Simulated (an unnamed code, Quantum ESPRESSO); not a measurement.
# AlN (001), zinc blende: a film clamped to its substrate

A thin film takes the in-plane lattice of its substrate and is free along the normal. How do the free axis and the stress follow the misfit? The strained cell has c along the film normal; unstrained it is a = 3.0967 Å, b = 3.0967 Å, c = 4.3793 Å, α = 90.00°, β = 90.00°, γ = 90.00°, with 4 atoms.

Calculated with Quantum ESPRESSO 7.5, PBEsol, GBRV 1.5 ultrasoft potentials, cutoff 680 eV, Fermi–Dirac smearing 0.02 eV, k-mesh 9×9×6, no spin polarisation, no spin-orbit coupling.

Relaxed positions at 0 %:

```csv
atom,x,y,z
Al,0.0000,0.0000,0.0000
Al,0.5000,0.5000,0.5000
N,0.5000,0.0000,0.7500
N,0.0000,0.5000,0.2500
```

| ε∥ (%) | a (Å) | c (Å) | ε⊥ (%) | σ (GPa, tension positive) |
| --- | --- | --- | --- | --- |
| −3 | 3.0038 | 4.5140 | 3.075 | −9.38 |
| −2 | 3.0347 | 4.4712 | 2.098 | −5.97 |
| −1 | 3.0657 | 4.4263 | 1.072 | −2.85 |
| 0 | 3.0967 | 4.3793 | 0.000 | 0.00 |
| 2 | 3.1586 | 4.2774 | −2.328 | 4.92 |
| 3 | 3.1896 | 4.2222 | −3.589 | 7.04 |

**Question.** A film of this kind shows the reflection with d = c/4 at 2θ = 90.737° (Cu Kα1, λ = 1.5406 Å). What are its in-plane strain and stress?

Least squares with y = y0 + y1 ε + y2 ε² (ε in %) gives ε⊥ = −0.004 + (−1.1092) ε + (−0.0281) ε² and σ = 0.00 + (2.732) ε + (−0.131) ε² GPa. The linear terms put the ratio of free to applied strain at −1.109 and the biaxial modulus at 273 GPa.

Bragg's law gives c = 4λ/(2 sin θ) = 4.3297 Å, so ε⊥ = −1.133 %. Solving the quadratic for the root near zero gives ε∥ = 0.99 % and σ = 2.59 GPa. The run was made at +1 % and its stress is 2.58 GPa.

For a cubic crystal strained in (001), ε⊥/ε∥ = −R with R = 2C12/C11, the modulus is C11 + C12 − 2C12²/C11 = C11(1 + R/2 − R²/2), so C11 = 291 GPa and C12 = 161 GPa.

The negative ε² term means that the crystal stiffens in compression and softens in tension.

The same fit over all rows at other levels or in other programs gives the strain ratio = −1.103 with PBEsol (Quantum ESPRESSO, PseudoDojo), −1.116 with LDA (Quantum ESPRESSO, GBRV) and −1.107 with PBEsol (unnamed code).

Wall times in the study that this comes from, which may hold more runs than are used here (AlN), on shared hosts:

| program | run | level | atoms | k-mesh | cutoff | hardware | runs | wall time |
| --- | --- | --- | --- | --- | --- | --- | --- | --- |
| unnamed code | cell relaxation | PBEsol | 2 | 11×11×11 | 600 eV | 8 threads of Arm Neoverse N1 | 1 | 2.4 s |
| unnamed code | cell relaxation and bands | PBEsol | 4 | 9×9×6 | 600 eV | 8 threads of Arm Neoverse N1 | 7 | 4.8 to 7.2 s each |

[Logs are printed without paths, hosts, clocks, repeated set-up lines and the standing remarks that a program may print on its own settings, such as how far it seeks lower states.]
